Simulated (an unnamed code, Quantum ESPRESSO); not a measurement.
## Zr3SiO8 in the doped fluorite structure: Hubbard U from linear response

Linear response gives U from how a shell's filling answers a small shift of its potential. The runs below do this for Zr3SiO8 in the doped fluorite structure.

Program: Quantum ESPRESSO 7.5. Level of theory: functionals named at each step; plane waves, U on orthogonalised atomic orbitals unless named otherwise, collinear spin, no spin–orbit coupling. Results are calculated unless marked as measured.

## 1. Set-up

The structure is cubic, space group Pm-3m (No. 221). Conventional cell: a = 4.960 Å, b = 4.960 Å, c = 4.960 Å, α = 90.00°, β = 90.00°, γ = 90.00°. Nearest to Si lie 8 O at 2.06 Å. Nearest to Zr lie 8 O at 2.18 Å. Nearest to O lie 1 Si at 2.06 Å and 3 Zr at 2.18 Å. doped fluorite prototype, lattice typed by the model. Farther neighbours and most contacts between anions are not listed.

This cell was built for the study (doped fluorite prototype, lattice typed by the model), not taken from an experiment.

The parent cell was relaxed beforehand in the unnamed code under PBEsol, from parallel moments.

## 2. Choosing the state

The response depends on the magnetic state, so a state is chosen first, with a typed U.

2 starts were run under PBEsol with U = 2.7 eV on Zr d, ortho-atomic projectors, Quantum ESPRESSO with GBRV potentials; the lowest per atom is taken, and its run is shown. Energies are taken at zero occupation width. All starts end non-magnetic.

File pw.in:

```
&control
  calculation = 'scf'
  prefix = 'pw'
  outdir = './tmp/'
  pseudo_dir = './pseudo/'
  verbosity = 'low'
/
&system
  ibrav = 0
  nat = 12
  ntyp = 3
  ecutwfc = 45
  ecutrho = 360
  nbnd = 55
  occupations = 'smearing'
  smearing = 'fd'
  degauss = 0.00367493
  nspin = 2
  starting_magnetization(1) = 0.0833
/
&electrons
  conv_thr = 3.0e-08
  electron_maxstep = 120
  mixing_beta = 0.3
  mixing_mode = 'plain'
/
ATOMIC_SPECIES
  Zr 91.2240 Zr.upf
  Si 28.0850 Si.upf
  O 15.9990 O.upf
CELL_PARAMETERS angstrom
  4.95997096 0.00000000 0.00000000
  0.00000000 4.95997096 0.00000000
  0.00000000 0.00000000 4.95997096
ATOMIC_POSITIONS crystal
  Zr 0.00000000 0.50000000 0.50000000
  Zr 0.50000000 0.00000000 0.50000000
  Zr 0.50000000 0.50000000 0.00000000
  Si 0.00000000 0.00000000 0.00000000
  O 0.24014770 0.24014770 0.24014770
  O 0.75985230 0.75985230 0.24014770
  O 0.75985230 0.24014770 0.75985230
  O 0.24014770 0.75985230 0.75985230
  O 0.24014770 0.24014770 0.75985230
  O 0.75985230 0.75985230 0.75985230
  O 0.24014770 0.75985230 0.24014770
  O 0.75985230 0.24014770 0.24014770
K_POINTS automatic
  4 4 4 0 0 0
HUBBARD {ortho-atomic}
U Zr-4d 2.7
```

Command:

```
$ OMP_NUM_THREADS=1 mpirun -n 16 pw.x -nk 16 -in pw.in > pw.out
```

Log:

```text
Program PWSCF v.7.5 starts
[...]
unit-cell volume          =     823.4439 (a.u.)^3
     number of atoms/cell      =           12
[...]
number of electrons       =        88.00
     number of Kohn-Sham states=           55
     kinetic-energy cutoff     =      45.0000  Ry
     charge density cutoff     =     360.0000  Ry
     scf convergence threshold =      3.0E-08
[...]
Exchange-correlation= SLA  PW   PSX  PSC
[...]
Hubbard projectors: ortho-atomic
     Hubbard parameters of DFT+U (Dudarev formulation) in eV:
[...]
atomic species   magnetization
[...]
48 Sym. Ops., with inversion, found
[...]
number of k points=    10  Fermi-Dirac smearing, width (Ry)=  0.0037
[...]
Number of occupied Hubbard levels =    6.0000
     Atomic wfc used for Hubbard projectors are orthogonalized
[...]
iteration #  1     ecut=    45.00 Ry     beta= 0.30
[...]
Number of occupied Hubbard levels =    4.0028
[...]
total energy              =    -565.08244746 Ry
     estimated scf accuracy    <       4.16184196 Ry
     total magnetization       =     0.00 Bohr mag/cell
     absolute magnetization    =     0.63 Bohr mag/cell
     iteration #  2     ecut=    45.00 Ry     beta= 0.30
[...]
total energy              =    -565.61442958 Ry
     estimated scf accuracy    <       0.24443790 Ry
[...]
------ SPIN DOWN ----------
[...]
k = 0.0000 0.0000-0.5000 (  4140 PWs)   bands (ev):
[...]
k = 0.0000 0.2500 0.2500 (  4214 PWs)   bands (ev):
[...]
k = 0.0000 0.2500-0.5000 (  4200 PWs)   bands (ev):
[...]
k = 0.0000-0.5000-0.5000 (  4196 PWs)   bands (ev):
[...]
k = 0.2500 0.2500 0.2500 (  4194 PWs)   bands (ev):
[...]
k = 0.2500 0.2500-0.5000 (  4210 PWs)   bands (ev):
[...]
k = 0.2500-0.5000-0.5000 (  4216 PWs)   bands (ev):
[...]
16.9822  16.9822  17.2946  18.7517  18.8659  18.8659  19.3866
          k =-0.5000-0.5000-0.5000 (  4224 PWs)   bands (ev):
[...]
9.7415   9.7436   9.7436   9.7436  10.0092  10.0092  10.0092  10.1872
    10.1872  10.1872  10.7620  10.7620  16.9392  16.9392  16.9392  16.9400
    16.9400  16.9400  17.0980  19.0165  19.4744  19.4744  19.4745
     the Fermi energy is    12.3641 ev
!    total energy              =    -565.69081938 Ry
     estimated scf accuracy    <       0.00000001 Ry
     smearing contrib. (-TS)   =      -0.00038789 Ry
     internal energy E=F+TS    =    -565.69043149 Ry
     The total energy is F=E-TS. E is the sum of the following terms:
     one-electron contribution =     -81.42504678 Ry
     hartree contribution      =      99.50847938 Ry
     xc contribution           =    -115.84090691 Ry
     ewald contribution        =    -468.40308979 Ry
     Hubbard energy            =       0.47013261 Ry
     total magnetization       =    -0.00 Bohr mag/cell
     absolute magnetization    =     0.00 Bohr mag/cell
     convergence has been achieved in  12 iterations
=------------------------------------------------------------------------------=
   JOB DONE.
=------------------------------------------------------------------------------=
```

Elapsed: 25 s, on 16 MPI ranks of Arm Neoverse V2, shared host; peak memory 2.4 GiB.

```
            start  atoms   final state  energy (meV an atom)
     parallel +++     12  non-magnetic                   0.0
uncompensated ++−     12  non-magnetic                   0.0
```

No atom keeps a moment above 0.05 μB.

## 3. Reference state for the response (PBEsol, q = 0 alone, QE, GBRV)

The response needs a tightly converged ground state with the Hubbard machinery on and a vanishing or chosen U.

The potential files are GBRV's for PBEsol; pw.x takes the functional from them. The tables below number the atoms in the order of the source structure, while pw.in lists the atoms with a U first.

pw.in, as its differences from that of step 2:

```diff
@@ -13,3 +13,4 @@
   ecutrho = 360
-  nbnd = 55
+  nbnd = 53
+  force_symmorphic = .true.
   occupations = 'smearing'
@@ -17,7 +18,5 @@
   degauss = 0.00367493
-  nspin = 2
-  starting_magnetization(1) = 0.0833
 /
 &electrons
-  conv_thr = 3.0e-08
+  conv_thr = 3.0e-11
   electron_maxstep = 120
@@ -50,2 +49,2 @@
 HUBBARD {ortho-atomic}
-U Zr-4d 2.7
+U Zr-4d 1e-08
```

Log:

```text
[banner, memory and clock lines left out]
Program PWSCF v.7.5 starts
[...]
unit-cell volume          =     823.4439 (a.u.)^3
     number of atoms/cell      =           12
[...]
number of electrons       =        88.00
     number of Kohn-Sham states=           53
     kinetic-energy cutoff     =      45.0000  Ry
     charge density cutoff     =     360.0000  Ry
     scf convergence threshold =      3.0E-11
[...]
Exchange-correlation= SLA  PW   PSX  PSC
[...]
Hubbard projectors: ortho-atomic
     Hubbard parameters of DFT+U (Dudarev formulation) in eV:
[...]
48 Sym. Ops., with inversion, found
[...]
number of k points=    10  Fermi-Dirac smearing, width (Ry)=  0.0037
[...]
Number of occupied Hubbard levels =    6.0000
     Atomic wfc used for Hubbard projectors are orthogonalized
[...]
iteration #  1     ecut=    45.00 Ry     beta= 0.30
[...]
Number of occupied Hubbard levels =    4.3546
[...]
total energy              =    -565.59779185 Ry
     estimated scf accuracy    <       3.81242428 Ry
     iteration #  2     ecut=    45.00 Ry     beta= 0.30
[...]
total energy              =    -566.12188221 Ry
     estimated scf accuracy    <       0.18316289 Ry
     iteration #  3     ecut=    45.00 Ry     beta= 0.30
[...]
total energy              =    -566.14833962 Ry
     estimated scf accuracy    <       0.08544294 Ry
[...]
-35.8715 -35.8035 -35.8035 -14.5186 -14.5186 -14.5186 -13.9263 -13.9263
   -13.9263 -13.8363 -13.8363 -13.8363  -7.0658  -4.8878  -4.8878  -4.8878
    -4.6198  -4.6198  -4.6198  -3.5007   3.2870   5.7557   5.7557   6.6657
[...]
k = 0.0000 0.0000 0.2500 (  4196 PWs)   bands (ev):
[...]
k = 0.0000 0.0000-0.5000 (  4140 PWs)   bands (ev):
[...]
k = 0.0000 0.2500 0.2500 (  4214 PWs)   bands (ev):
[...]
k = 0.0000 0.2500-0.5000 (  4200 PWs)   bands (ev):
[...]
k = 0.0000-0.5000-0.5000 (  4196 PWs)   bands (ev):
[...]
k = 0.2500 0.2500 0.2500 (  4194 PWs)   bands (ev):
[...]
k = 0.2500 0.2500-0.5000 (  4210 PWs)   bands (ev):
[...]
k = 0.2500-0.5000-0.5000 (  4216 PWs)   bands (ev):
[...]
16.2733  16.5974  16.6186  18.5724  18.5724
          k =-0.5000-0.5000-0.5000 (  4224 PWs)   bands (ev):
[...]
9.6113   9.6113   9.6113   9.6242   9.8781   9.8781   9.8781  10.0408
    10.0408  10.0408  10.6294  10.6294  16.1591  16.1591  16.1591  16.2063
    16.2063  16.2063  16.8910  18.7257  19.1549
     the Fermi energy is    12.1794 ev
!    total energy              =    -566.17222746 Ry
     estimated scf accuracy    <          5.5E-12 Ry
     smearing contrib. (-TS)   =      -0.00038019 Ry
     internal energy E=F+TS    =    -566.17184727 Ry
     The total energy is F=E-TS. E is the sum of the following terms:
     one-electron contribution =     -81.37976080 Ry
     hartree contribution      =      99.38229318 Ry
     xc contribution           =    -115.77128987 Ry
     ewald contribution        =    -468.40308979 Ry
     Hubbard energy            =       0.00000000 Ry
     convergence has been achieved in  14 iterations
```

It took 15 s on 16 MPI ranks; peak memory 1.9 GiB.

Read from the output:

* final state: non-magnetic

## 4. PBEsol, q = 0 alone, QE, GBRV

The cheapest recipe shifts the site in the one cell. hp.x does this by perturbation theory on a saved ground state with a vanishing U.

File hp.in:

```
&inputhp
  prefix = 'pw'
  outdir = './tmp/'
  nq1 = 1, nq2 = 1, nq3 = 1
  conv_thr_chi = 1.0e-06
  iverbosity = 2
/
```

Command:

```
$ OMP_NUM_THREADS=1 mpirun -n 16 hp.x -nk 16 -in hp.in > hp.out
```

Log:

```text
[banner, memory and clock lines left out]
Program HP v.7.5 starts
[...]
Calculation of Hubbard parameters using the HP code based on DFPT
[...]
Exchange-correlation= PBESOL
[...]
unit-cell volume          =      823.4439 (a.u.)^3
     number of atoms/cell      =            12
[...]
Input Hubbard parameters (in eV):
[...]
The grid of q-points ( 1, 1, 1)  (  1 q-points ) :
[...]
Calculation for q #   1 = (   0.0000000   0.0000000   0.0000000 )
[...]
unit-cell volume          =     823.4439 (a.u.)^3
     number of atoms/cell      =           12
[...]
number of electrons       =        88.00
     number of Kohn-Sham states=           53
     kinetic-energy cutoff     =      45.0000  Ry
     charge density cutoff     =     360.0000  Ry
     Exchange-correlation= PBESOL
[...]
Hubbard projectors: ortho-atomic
     Hubbard parameters of DFT+U (Dudarev formulation) in eV:
[...]
16 Sym. Ops., with inversion, found
[...]
number of k points=    18  Fermi-Dirac smearing, width (Ry)=  0.0037
[...]
Number of occupied Hubbard levels =    6.5153
     Atomic wfc used for Hubbard projectors are orthogonalized
[...]
G cutoff =  801.1222  (  95049 G-vectors)     FFT grid: ( 60, 60, 60)
     G cutoff =  400.5611  (  33401 G-vectors)  smooth grid: ( 45, 45, 45)
[...]
Atomic wfc used for the projector on the Hubbard manifold are orthogonalized
[...]
atom #  1   q point #   1   iter #   1
[...]
chi:   1  -0.2976247886
      chi:   2   0.0077598253
      chi:   3   0.0077598253
[...]
atom #  1   q point #   1   iter #   2
[...]
chi:   1  -0.1672579177   residue:    0.1303668709
      chi:   2   0.0092730709   residue:    0.0015132456
      chi:   3   0.0092730709   residue:    0.0015132456
[...]
atom #  1   q point #   1   iter #   3
[...]
chi:   1  -0.1654219359   residue:    0.0018359818
      chi:   2   0.0044897423   residue:    0.0047833286
      chi:   3   0.0044897423   residue:    0.0047833286
[...]
atom #  1   q point #   1   iter #   4
[...]
atom #  1   q point #   1   iter #   5
[...]
atom #  1   q point #   1   iter #   6
[...]
atom #  1   q point #   1   iter #   7
[...]
atom #  1   q point #   1   iter #   8
[...]
atom #  1   q point #   1   iter #   9
[...]
chi:   1  -0.1612327671   residue:    0.0000008601
      chi:   2   0.0042000004   residue:    0.0000009073
      chi:   3   0.0042000004   residue:    0.0000009073
[...]
CONVERGENCE HAS BEEN REACHED
[...]
q #   1 =  0.000000000   0.000000000   0.000000000
     Post-processing calculation of Hubbard parameters ...
[...]
```

The job ended after 83 s (16 MPI ranks; peak memory 2.7 GiB; 18 min of CPU time).

Bare and screened response, and U:

```
               site  electrons  χ₀ (1/eV)  χ (1/eV)  U (eV)
Zr (site 1 of hp.x)      2.172    -0.2976   -0.1612    2.85
Zr (site 2 of hp.x)      2.172    -0.2976   -0.1612    2.85
Zr (site 3 of hp.x)      2.172    -0.2976   -0.1612    2.85
```

For Zr the on-site elements alone give 1/χ₀ − 1/χ = 2.84 eV, and the program reports 2.85 eV from the full matrices.

U on Zr is 2.85 eV. All images of the site are shifted together here, so the value is not converged.

Spin is switched off in this run, so a non-magnetic state is imposed, not found.

## 5. SCF at the computed U (PBEsol+U (2.85 eV, computed), QE, GBRV)

A last run at the computed value shows what it does to the state.

pw.in, as its differences from that of step 3:

```diff
@@ -14,3 +14,2 @@
   nbnd = 53
-  force_symmorphic = .true.
   occupations = 'smearing'
@@ -20,3 +19,3 @@
 &electrons
-  conv_thr = 3.0e-11
+  conv_thr = 3.0e-08
   electron_maxstep = 120
@@ -49,2 +48,2 @@
 HUBBARD {ortho-atomic}
-U Zr-4d 1e-08
+U Zr-4d 2.85
```

Command:

```
$ OMP_NUM_THREADS=1 mpirun -n 16 pw.x -nk 16 -in pw.in > pw.out
```

Log:

```text
[banner, memory and clock lines left out]
Program PWSCF v.7.5 starts
[...]
unit-cell volume          =     823.4439 (a.u.)^3
     number of atoms/cell      =           12
[...]
number of electrons       =        88.00
     number of Kohn-Sham states=           53
     kinetic-energy cutoff     =      45.0000  Ry
     charge density cutoff     =     360.0000  Ry
     scf convergence threshold =      3.0E-08
[...]
estimated scf accuracy    <          6.4E-09 Ry
     smearing contrib. (-TS)   =      -0.00038783 Ry
     internal energy E=F+TS    =    -565.66435437 Ry
     The total energy is F=E-TS. E is the sum of the following terms:
     one-electron contribution =     -81.42771286 Ry
     hartree contribution      =      99.51655493 Ry
     xc contribution           =    -115.84499541 Ry
     ewald contribution        =    -468.40308979 Ry
     Hubbard energy            =       0.49488875 Ry
     convergence has been achieved in  13 iterations
[key lines of the parts left out:]
!    total energy              =    -565.66474220 Ry
the Fermi energy is    12.3764 ev
```

Run time: 14 s. Hardware: 16 MPI ranks; peak memory 1.9 GiB.

Read from the output:

| Property | Result |
| --- | --- |
| final state | non-magnetic |

## 6. Reference state for the response (PBEsol, q-mesh 2×2×2, with V, QE, GBRV)

The response needs a tightly converged ground state with the Hubbard machinery on and a vanishing or chosen U.

pw.in, as its differences from that of step 5:

```diff
@@ -14,2 +14,3 @@
   nbnd = 53
+  force_symmorphic = .true.
   occupations = 'smearing'
@@ -19,3 +20,3 @@
 &electrons
-  conv_thr = 3.0e-08
+  conv_thr = 3.0e-11
   electron_maxstep = 120
@@ -26,4 +27,4 @@
   Zr 91.2240 Zr.upf
+  O 15.9990 O.upf
   Si 28.0850 Si.upf
-  O 15.9990 O.upf
 CELL_PARAMETERS angstrom
@@ -36,3 +37,2 @@
   Zr 0.50000000 0.50000000 0.00000000
-  Si 0.00000000 0.00000000 0.00000000
   O 0.24014770 0.24014770 0.24014770
@@ -45,2 +45,3 @@
   O 0.75985230 0.24014770 0.24014770
+  Si 0.00000000 0.00000000 0.00000000
 K_POINTS automatic
@@ -48,2 +49,12 @@
 HUBBARD {ortho-atomic}
-U Zr-4d 2.85
+V Zr-4d Zr-4d 1 1 1e-08
+V Zr-4d Zr-4d 2 2 1e-08
+V Zr-4d Zr-4d 3 3 1e-08
+V O-2p O-2p 4 4 1e-08
+V O-2p O-2p 5 5 1e-08
+V O-2p O-2p 6 6 1e-08
+V O-2p O-2p 7 7 1e-08
+V O-2p O-2p 8 8 1e-08
+V O-2p O-2p 9 9 1e-08
+V O-2p O-2p 10 10 1e-08
+V O-2p O-2p 11 11 1e-08
```

Log:

```text
[banner, memory and clock lines left out]
Program PWSCF v.7.5 starts
[...]
unit-cell volume          =     823.4439 (a.u.)^3
     number of atoms/cell      =           12
[...]
number of electrons       =        88.00
     number of Kohn-Sham states=           53
     kinetic-energy cutoff     =      45.0000  Ry
     charge density cutoff     =     360.0000  Ry
     scf convergence threshold =      3.0E-11
[...]
estimated scf accuracy    <          1.3E-11 Ry
     smearing contrib. (-TS)   =      -0.00038019 Ry
     internal energy E=F+TS    =    -566.17184727 Ry
     The total energy is F=E-TS. E is the sum of the following terms:
     one-electron contribution =     -81.37975551 Ry
     hartree contribution      =      99.38228556 Ry
     xc contribution           =    -115.77128754 Ry
     ewald contribution        =    -468.40308979 Ry
     Hubbard energy            =       0.00000000 Ry
     convergence has been achieved in  15 iterations
[key lines of the parts left out:]
!    total energy              =    -566.17222746 Ry
the Fermi energy is    12.1794 ev
```

It took 17 s on 16 MPI ranks; peak memory 1.9 GiB.

This step gave:

```
final state : non-magnetic
```

(Part 1 of 3 ends here.)

[Logs and program files are shortened in this print: banners, set-up blocks, solver, clock and traceback lines can be left out without a mark of their own.]

[Logs are printed without paths, hosts, clocks, repeated set-up lines and the standing remarks that a program may print on its own settings, such as how far it seeks lower states.]

[Hosts, paths, dates, database ids (printed as entryN), source tags and the programs' standing remarks are cut or masked in the printed files.]

[Where a cell is said to come from a database of computed structures, the database is the Materials Project.]
